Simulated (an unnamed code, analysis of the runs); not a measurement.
# Scatterers in a linear C chain, part 2 of 2

Aim: how strongly do single defects scatter electrons in this chain?

unnamed code; DFT RPBE, plane waves, PAW; relaxation of a chain's period (the session's first sound run).

So far, transmission at the energy nearest the Fermi level, one spin: step 5 (transmission between the leads, 16 atoms, defect one C …) 0.00216.

### Step 8. Transmission between the leads, 17 atoms, defect Li placed at the side, top site

This step: DFT RPBE, plane waves, PAW; transmission of a junction in a chain (unnamed code).

The transmission is computed for this geometry in the same way.

Input file input.yaml:

```yaml
crystal:
  lattice:
    - [7.5, 0.0, 0.0]
    - [0.0, 7.5, 0.0]
    - [0.0, 0.0, 20.5876434099]
  atoms:
    - { symbol: C, position: [0.5, 0.5, 0.0] }
    - { symbol: C, position: [0.5, 0.5, 0.0625] }
    - { symbol: C, position: [0.5, 0.5, 0.125] }
    - { symbol: C, position: [0.5, 0.5, 0.1875] }
    - { symbol: C, position: [0.5, 0.4949625758, 0.2499246088] }
    - { symbol: C, position: [0.5, 0.4861761469, 0.3124056354] }
    - { symbol: C, position: [0.5, 0.4726438836, 0.3747172791] }
    - { symbol: C, position: [0.5, 0.4618024506, 0.437501603] }
    - { symbol: C, position: [0.5, 0.4346773091, 0.5] }
    - { symbol: C, position: [0.5, 0.4618024506, 0.562498397] }
    - { symbol: C, position: [0.5, 0.4726438836, 0.6252827209] }
    - { symbol: C, position: [0.5, 0.4861761469, 0.6875943646] }
    - { symbol: C, position: [0.5, 0.4949625758, 0.7500753912] }
    - { symbol: C, position: [0.5, 0.5, 0.8125] }
    - { symbol: C, position: [0.5, 0.5, 0.875] }
    - { symbol: C, position: [0.5, 0.5, 0.9375] }
    - { symbol: Li, position: [0.5, 0.7055423756, 0.5] }
kpoints:
  mp_grid: { grid: [1, 1, 6] }
scf:
  occupations: { method: fermi_dirac, width: 0.05 }
hamiltonian:
  xc: rpbe
output:
  transmission:
    e_range: [-2, 2]
    de: 0.035
    kmesh: [1, 1]
    reduced_basis: true
    leads: [[15, 0]]
  dos: { projected: true, e_range: [-4, 3] }
  write_potential: true
  write_density: true
  volumetric_format: npy
```

Run with:

```sh
> dft run input.yaml --threads 4 --pin off --max-ram 8192MiB --backend cpu --events-out ev --progress --plain --runs-dir out
```

Elapsed: 23 s, on 4 threads of AMD EPYC 7B13 (Zen 3), shared host; peak memory 1.4 GiB; 76 s of CPU time.

Numbers from this step:

- energy at zero smearing: -4227.6480 eV
- transmission at the energy nearest the Fermi level, one spin: 1.995
- step of the lead's Hamiltonian: 29.4 meV
- conductance of the junction: 1.995 G₀

Table of transmission, one spin by energy, zero at the Fermi level:

energy (eV), transmission, one spin and a bar from the least value:
```
   -2.000       1.99 ##############################
   -1.895       1.99 ##############################
   -1.790       1.99 ##############################
   -1.685       1.99 ##############################
   -1.615       1.99 ##############################
   -1.510       1.99 ##############################
   -1.405       1.99 ##############################
   -1.300       1.99 ##############################
   -1.195       1.99 ##############################
   -1.090       1.99 ##############################
   -0.985       1.99 ##############################
   -0.915       1.99 ##############################
   -0.810       1.99 ##############################
   -0.705       1.99 ##############################
   -0.600       1.99 ##############################
   -0.495       1.99 ##############################
   -0.390       1.99 ##############################
   -0.285       1.99 ##############################
   -0.215       1.99 ##############################
   -0.110       1.99 ##############################
   -0.005       1.99 ##############################
    0.100       2.00 ##############################
    0.205       2.00 ##############################
    0.310       2.00 ##############################
    0.415       2.00 ##############################
    0.485       2.00 ##############################
    0.590       2.00 ##############################
    0.695       2.00 ##############################
    0.800       2.00 ##############################
    0.905       2.00 ##############################
    1.010       2.00 ##############################
    1.115       2.00 ##############################
    1.185       1.99 ##############################
    1.290       1.92 ###########################
    1.395       1.25 
    1.500       1.60 ##############
    1.605       1.86 ########################
    1.710       1.92 ###########################
    1.815       1.95 ############################
    1.885       1.95 ############################
```

The open channels of the lead, one spin stays at 2 for energy from -2 to 1.99 eV.

Projected DOS an atom over height of the atomic layer and energy from the Fermi level. Layers: C C C C C C C C LiC C C C C C C C (hydrogen named only where alone); broadened by a Gaussian of 0.15 eV, since few k-points sample the long cell.

Ten even steps from '_' (0.09 states/eV) to '@' (1.71 states/eV), each cell a mean:
```
________________@@______________
________________--______________
________________________________
________________________________
________________________________
________________________________
________________________________
________________________________
________________________________
________________________________
________________________________
________________________________
________________________________
..________..__________..________
..__..____..__________..____..__
............__________..........
..____..__________________..____
................__..............
................__..............
................__..............
................__..............
................__..............
```
Columns: height of the atomic layer (Å) from 0 to 19.3; rows upwards: energy from the Fermi level (eV) from -3.98 to 1.47.

The conductance is 1.99 G₀, with 2 channels a spin open in the lead. The lead's Hamiltonian steps by 29.4 meV, which the program calls too much for a lead.

### Step 9. Conductance and thermopower from T(E), 17 atoms

This step: Landauer integrals over the computed T(E), interpolated linearly between its energies (analysis of the runs above).

Numbers from this step:

- conductance at 300 K, interpolated from T(E): 1.995 G₀
- thermopower at 300 K: -0.009051 μV/K
- Lorenz number over L0: 0.9994

T(E) held rigid; rough near sharp steps of T(E). Conductance at 300 K against shift of the leads' level:

```tsv
shift of the leads' level (eV)	conductance at 300 K (G₀)
-1.65	1.99
-1.55	1.99
-1.45	1.99
-1.40	1.99
-1.30	1.99
-1.20	1.99
-1.10	1.99
-1.05	1.99
-0.95	1.99
-0.85	1.99
-0.75	1.99
-0.65	1.99
-0.60	1.99
-0.50	1.99
-0.40	1.99
-0.30	1.99
-0.20	1.99
-0.15	1.99
-0.05	1.99
0.05	1.99
0.15	2.00
0.20	2.00
0.30	2.00
0.40	2.00
0.50	2.00
0.60	2.00
0.65	2.00
0.75	2.00
0.85	2.00
0.95	2.00
1.05	2.00
1.10	2.00
1.20	1.98
1.30	1.85
1.40	1.36
1.45	1.33
1.55	1.73
1.65	1.89
```

T(E) held rigid; rough near sharp steps of T(E). Thermopower at 300 K against shift of the leads' level:

```tsv
shift of the leads' level (eV)	thermopower at 300 K (μV/K)
-0.6	-0.00126
-0.4	-0.00292
-0.2	-0.00549
0.0	-0.00905
0.2	-0.0141
0.4	-0.0203
0.6	-0.0269
0.8	-0.0264
1.0	0.0510
1.2	1.87
1.4	18.0
1.6	-6.01
```

The two levels move by half the bias each and T(E) is held rigid. The current from the zero-bias T(E) by bias:

```tsv
bias (V)	current from the zero-bias T(E) (μA)
0.000	0
0.100	15.5
0.200	30.9
0.300	46.4
0.400	61.8
0.500	77.3
0.600	92.7
0.700	108
0.800	124
0.900	139
1.000	155
1.100	170
1.200	186
1.300	201
1.400	216
1.500	232
1.600	247
1.700	263
1.800	278
1.900	294
2.000	309
```

The thermopower is -0.00905 μV/K. The Lorenz ratio is 1.00, where the Wiedemann-Franz law gives 1. Moving the level by up to 0.1 eV either way gives -0.011 to -0.0071 μV/K.

### Step 10. The same system on other settings: output.transmission.temperature = 900.0

This step: DFT RPBE, plane waves, PAW; transmission of a junction in a chain; changed: output.transmission.temperature = 900.0 (unnamed code).

System of this step: linear C chain, one C replaced by Cs. The cell holds 16 atoms: 15 C and 1 Cs. Its edges and angles: a = 7.500 Å, b = 7.500 Å, c = 23.612 Å, α = 90.0°, β = 90.0°, γ = 90.0°. Regions: held atoms, 7 atoms (7 C); free atoms, 9 atoms (8 C and 1 Cs). Vacuum lies along a and b. The structure's axis is c.

The atoms of the transmission run (one C replaced by Cs) are kept and the input is varied, to see whether the result depends on it.

Input file input.yaml:

```yaml
crystal:
  lattice:
    - [7.5, 0.0, 0.0]
    - [0.0, 7.5, 0.0]
    - [0.0, 0.0, 23.6116434099]
  atoms:
    - { symbol: C, position: [0.5, 0.5, 0.0] }
    - { symbol: C, position: [0.5, 0.5, 0.054495475] }
    - { symbol: C, position: [0.5, 0.5, 0.108990949] }
    - { symbol: C, position: [0.5, 0.5, 0.163486424] }
    - { symbol: C, position: [0.5, 0.5, 0.2179176924] }
    - { symbol: C, position: [0.5, 0.5, 0.2710567648] }
    - { symbol: C, position: [0.5, 0.5, 0.3263541807] }
    - { symbol: C, position: [0.5, 0.5, 0.3798051995] }
    - { symbol: Cs, position: [0.5, 0.5, 0.5] }
    - { symbol: C, position: [0.5, 0.5, 0.6201948005] }
    - { symbol: C, position: [0.5, 0.5, 0.6736458193] }
    - { symbol: C, position: [0.5, 0.5, 0.7289432352] }
    - { symbol: C, position: [0.5, 0.5, 0.7820823076] }
    - { symbol: C, position: [0.5, 0.5, 0.836513576] }
    - { symbol: C, position: [0.5, 0.5, 0.891009051] }
    - { symbol: C, position: [0.5, 0.5, 0.945504525] }
kpoints:
  mp_grid: { grid: [1, 1, 6] }
scf:
  occupations: { method: fermi_dirac, width: 0.05 }
hamiltonian:
  xc: rpbe
output:
  transmission:
    e_range: [-2, 2]
    de: 0.035
    kmesh: [1, 1]
    reduced_basis: true
    leads: [[15, 0]]
    temperature: 900.0
  dos: { projected: true, e_range: [-4, 3] }
  write_potential: true
  write_density: true
  volumetric_format: npy
```

Wall time 21 s (4 threads); peak memory 2 GiB.

This step gave:

```
energy at zero smearing                                      : -9448.3051 eV
transmission at the energy nearest the Fermi level, one spin : 0.002161
step of the lead's Hamiltonian                               : 31.5 meV
conductance of the junction                                  : 0.002167 G₀
```

The transmission, one spin by energy, zero at the Fermi level:

```tsv
energy (eV)	transmission, one spin
-2.00	7.1e-4
-1.90	7.8e-4
-1.79	8.6e-4
-1.69	9.4e-4
-1.58	0.00103
-1.48	0.00112
-1.37	0.00122
-1.23	0.00136
-1.12	0.00146
-1.02	0.00156
-0.92	0.00166
-0.81	0.00175
-0.70	0.00183
-0.60	0.00189
-0.49	0.00195
-0.39	0.00201
-0.28	0.00205
-0.18	0.00209
-0.07	0.00213
-0.01	0.00216
0.07	0.00219
0.17	0.00224
0.28	0.00230
0.38	0.00237
0.48	0.00245
0.59	0.00255
0.69	0.00267
0.80	0.00281
0.91	0.00298
1.01	0.00318
1.11	0.00342
1.22	0.00370
1.36	0.00416
1.47	0.00457
1.57	0.00505
1.68	0.00562
1.78	0.00628
1.89	0.00705
1.99	0.00796
```

The open channels of the lead, one spin stays at 2 for energy from -2 to 1.99 eV.

It took 21 s against 23 s for the run it varies, and the conductance is 0.00217 G₀ against 0.00216 G₀.

The transmission at the energy nearest the Fermi level, one spin, channels at the energy nearest the Fermi level, one spin, step of the lead's Hamiltonian and conductance of the junction stay within 0.2 % plus 0.001 of the run it varies.

### Step 11. Results

```
conductance of the perfect wire              : 2.00 G₀
conductance, one C replaced by Cs            : 0.00216 G₀
thermopower, one C replaced by Cs            : -1.39 μV/K
conductance, Li placed at the side, top site : 1.99 G₀
thermopower, Li placed at the side, top site : -0.00905 μV/K
```

The lowest conductance comes with one C replaced by Cs (0.00216 G₀) and the highest with Li placed at the side, top site (1.99 G₀). With one C replaced by Cs, 0 % of the conductance of that run's own lead (2.00 G₀) is left, so it blocks most of the current. With Li placed at the side, top site, 100 % of the conductance of that run's own lead (2.00 G₀) is left, so it scatters little at the Fermi level. Transport is coherent and elastic here: the atoms are frozen, so scattering by vibrations plays no part. Adsorbates are named by the site where they were placed; the distances after each relaxation show where they ended. The free region is short: held atoms still bear up to 1.7 eV/Å after a relaxation. Spin-orbit coupling is left out, which matters for the bands of heavy atoms. In 3 runs the program finds the step of the lead's Hamiltonian too large, so longer leads may change the transmission. A cell with an odd number of electrons ran without spin; a level of the scatterer near the Fermi level could split if spin were allowed. The lead's cell of one atom keeps the chain straight and evenly spaced; a zigzag or dimerised form may lie lower.

[Logs are printed without paths, hosts, clocks, repeated set-up lines and the standing remarks that a program may print on its own settings, such as how far it seeks lower states.]

[Hosts, paths, dates, database ids (printed as entryN), source tags and the programs' standing remarks are cut or masked in the printed files.]
